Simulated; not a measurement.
# Binding across the interface in twisted 2H-WTe2 alternating trilayer, 27.80° (117 atoms): runs compared

Aim: the interaction energy between the two parts of twisted 2H-WTe2 alternating trilayer, 27.80° (117 atoms) and its distance dependence.

Computed with an electronic-structure code: Kohn-Sham DFT, PBE+D3(BJ), PAW (set soft_2, large core), plane waves.

### 1. The cell as built

The cell holds 117 atoms: 39 W and 78 Te. Its edges and angles: a = 12.691 Å, b = 12.691 Å, c = 32.000 Å, α = 90.0°, β = 90.0°, γ = 120.0°. It derives from Te2W (2H-WTe2). 2H-WTe2 (a = 3.52 Å) under 2H-WTe2 (a = 3.52 Å), alternating trilayer, commensurate cell of 13 unit cells a layer, twist 27.80 deg; facing planes 3.66, 3.48 Å apart; 14 Å of vacuum; layers as built, displaced by a Gaussian of 0.01 Å. Regions: layer 1, 39 atoms (13 W and 26 Te); layer 2, 39 atoms (13 W and 26 Te); layer 3, 39 atoms (13 W and 26 Te). Vacuum lies along c.

What the set-up can't give: No spin–orbit coupling is included, so levels derived from the heavy atoms are approximate.

### 2. The reference run

The reference is a single point at the end of the relaxation.

The parts (lower: layer 1 and layer 2 and upper: layer 3) keep their atoms where they stand in it, and shifted cells move the upper part rigidly.

Its input, with most atom lines left out:

```yaml
crystal:
  lattice:
    - [12.6915, 0.0, 0.0]
    - [-6.34575, 10.99116, 0.0]
    - [0.0, 0.0, 32.0]
  atoms:
    - { symbol: W, position: [0.12746, 0.17845, 0.27516] }
    - { symbol: Te, position: [0.18084, 0.05109, 0.33187] }
    - { symbol: Te, position: [0.17992, 0.05115, 0.21834] }
    - { symbol: W, position: [0.20439, 0.48743, 0.27517] }
    - { symbol: Te, position: [0.25491, 0.3584, 0.33174] }
    - { symbol: Te, position: [0.25577, 0.35876, 0.21842] }
    - { symbol: W, position: [0.28204, 0.79581, 0.27524] }
    [... atom lines 8 to 117 left out ...]
kpoints:
  mp_grid: { grid: [3, 3, 1] }
hamiltonian:
  xc: pbe
  dispersion: d3bj
  pseudopotentials: { kind: paw, core: large }
scf:
  occupations: { method: fermi_dirac, width: 0.025 }
output:
  forces: true
  populations: true
  dos:
    method: { smearing: { sigma: 0.08 } }
    de: 0.1
    projected:
      site_lists:
        Te: [Te]
        W: [W]
        layer_1: [0, 1, 2, 3, 4, 5, 6, 7, 8, 9, 10, 11, 12, 13, 14, 15, 16, 17, 18, 19, 20, 21, 22, 23, 24, 25, 26, 27, 28, 29, 30, 31, 32, 33, 34, 35, 36, 37, 38]
        layer_2: [39, 40, 41, 42, 43, 44, 45, 46, 47, 48, 49, 50, 51, 52, 53, 54, 55, 56, 57, 58, 59, 60, 61, 62, 63, 64, 65, 66, 67, 68, 69, 70, 71, 72, 73, 74, 75, 76, 77]
        layer_3: [78, 79, 80, 81, 82, 83, 84, 85, 86, 87, 88, 89, 90, 91, 92, 93, 94, 95, 96, 97, 98, 99, 100, 101, 102, 103, 104, 105, 106, 107, 108, 109, 110, 111, 112, 113, 114, 115, 116]
  eigenvalues: true
  write_density: true
  write_potential: true
  volumetric_format: npy
```

* free energy per atom: -6758.8120 eV/atom
* r.m.s. force component: 0.00283 eV/Å

Filled and empty levels are parted by 1.14 eV (on the run's k-points); a semilocal functional tends to put such gaps too low.

### 3. The runs

Each row is one run, on 1 × NVIDIA H100 80GB HBM3 with 5 threads of AMD EPYC 7R13 (Zen 3), shared host. The free energy is the program's total, comparable only between runs with the same functional, potentials and atoms, or as a whole against its parts.

```
                                 run  atoms    outcome  ionic steps, all passes  free energy (eV)   time  host memory (GiB)  planned on the GPU (GiB)
           Single point at the start    117  converged                        -       -790780.531   16 s                2.1                         -
                          Relaxation    117  converged                        4       -790781.001   45 s                2.4                         -
Single point at the relaxed geometry    117  converged                        -       -790781.001   28 s                6.6                         -
                The lower part alone     78  converged                        -       -527185.849   16 s                2.2                         -
                The upper part alone     39  converged                        -       -263590.914  8.9 s                2.0                        38
          Upper part moved by +0.3 Å    117  converged                        -       -790780.773   17 s                2.1                         -
          Upper part moved by -0.3 Å    117  converged                        -       -790780.585   17 s                2.1                         -
          Upper part moved by +0.8 Å    117  converged                        -       -790779.959   17 s                2.1                         -
          Upper part moved by +1.6 Å    117  converged                        -       -790778.785   27 s                2.1                         -
            Upper part moved by +3 Å    117  converged                        -       -790777.765   24 s                2.1                         -
                  Whole cell, PBE+D4    117  converged                        -       -949510.707   15 s                2.2                         -
                  Lower part, PBE+D4     78  converged                        -       -633005.878  9.8 s                2.0                        76
                  Upper part, PBE+D4     39  converged                        -       -316501.188  5.4 s                1.9                        46
                     Whole cell, PBE    117  converged                        -       -949450.402   15 s                2.2                         -
                     Lower part, PBE     78  converged                        -       -632967.180    9 s                2.0                        76
                     Upper part, PBE     39  converged                        -       -316483.997  5.9 s                1.9                        46
```

In some runs the program notes that potentials were chosen by core size, it cut back its plan to fit the GPU's memory and the exchange-correlation potential is rough where the density is thin.

### 4. Interaction energy

Whole cell less its two parts, each frozen at the geometry of the whole and solved in the same cell with the same functional, so that energy zeros cancel. The upper part is 'layer 3' and the lower part 'layer 1 and layer 2', so the cut is under the top layer, which needn't be the twisted interface. The nearest atoms of the two parts stand 3.69 Å apart. The face is 139.5 Å².

```
functional  interaction energy (eV)  of it, the added dispersion term (eV)  per area (meV/Å²)  per area (J/m²)  per atom of the upper part (meV)
PBE+D3(BJ)                   -4.238                                 -5.014              -30.4            -0.49                            -108.7
    PBE+D4                   -3.641                                 -4.415              -26.1            -0.42                             -93.4
       PBE                    0.774                                      -                5.5             0.09                              19.8
```

### 5. Energy against separation

The upper part is moved rigidly along the normal from its place in the reference.

```
shift (Å)  energy change (eV)  per area (meV/Å²)  share of the binding lost (%)  gap (eV)
     -0.3               0.416               2.98                              -                1.05
     +0.0               0.000               0.00                              -                1.14
     +0.3               0.228               1.64                              5                1.14
     +0.8               1.042               7.47                             25                1.14
     +1.6               2.216              15.89                             52                1.14
     +3.0               3.237              23.20                             76                1.14
```

### 6. Levels of whole and parts

```
      cell  gap (eV)  vacuum level at the upper face, over the highest filled level, or over E_F where no gap is given (eV)  moment (μB)
     whole                1.14                                                                                                   4.67      no spin
lower part                1.15                                                                                                   4.67      no spin
upper part                1.16                                                                                                   4.66      no spin
```

### 7. Outcome

The parts bind with 30.4 meV/Å² (4.24 eV for the cell) at the level PBE+D3(BJ), the size of van der Waals binding between sheets. The added dispersion term contributes -5.014 eV, the functional itself 0.775 eV. At this one geometry the functionals range from -30.4 (PBE+D3(BJ)) to 5.5 meV/Å² (PBE). The curvature over ±0.3 Å is 0.82×10²⁰ N/m³, and the energy rises faster on the near side. At +3.0 Å, 76 % of the binding is lost; the shift also narrows the vacuum to the periodic image. On the run's k-points the gap of the whole, 1.14 eV, lies 0.0082 eV under the smaller of the parts'.

Caveats: The parts are frozen, so the energy of their deformation isn't counted. No correction is made for dipoles across the vacuum, and the parts also feel their periodic images through it.

The DFT runs together took 4.6 min of wall time.

[Logs are printed without paths, hosts, clocks, repeated set-up lines and the standing remarks that a program may print on its own settings, such as how far it seeks lower states.]

[Hosts, paths, dates, database ids (printed as entryN), source tags and the programs' standing remarks are cut or masked in the printed files.]
